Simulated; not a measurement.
Entries from a set of simulations; values are calculated unless marked as measured.

```
! title: 1T-SbSBr monolayer in a perpendicular field
! method: plane-wave DFT, PBE-D3(BJ), built-in PAW (and 4 further levels or steps)
! program: unnamed code
! settings of one run: cutoff 420 eV, 12×12×1 k-mesh, smearing width 0.02585 eV, 1 layers, stack 1T-SbSBr monolayer
! cost: 12 runs, 2.7 min in all on 4 threads of Arm Neoverse V1, shared host (the runs of this entry)
! notes: The program’s warnings: xc potential rough in thin density. Semilocal functionals give gaps that are too small, and excitons are not included. The field series itself is without spin-orbit coupling.
! gap without field: 1.42 eV
! ionisation energy, upper face: 6.05 eV
! electron affinity, upper face: 4.64 eV
! step between the vacuum levels: -0.107 eV
! equivalent conductor thickness, atoms held: 5.11 Å
! equivalent conductor thickness, atoms relaxed: 5.26 Å
! largest split over 2k that stays linear in k at -0.2 V/Å: 0.752 eV Å
CELL_PARAMETERS angstrom
3.93260 0.00000 0.00000
-1.96630 3.40573 0.00000
0.00000 0.00000 21.34836
ATOMIC_POSITIONS crystal
Br 0.66667 0.33333 0.42158
Sb 0.00000 0.00000 0.51272
S 0.33333 0.66667 0.57842
```

[Logs are printed without paths, hosts, clocks, repeated set-up lines and the standing remarks that a program may print on its own settings, such as how far it seeks lower states.]

[Hosts, paths, dates, database ids (printed as entryN), source tags and the programs' standing remarks are cut or masked in the printed files.]

[Maps of the electrostatic potential energy from the program leave out the sawtooth potential of an applied field or a dipole correction, so their vacuum need not be flat; planar profiles and work functions include it.]
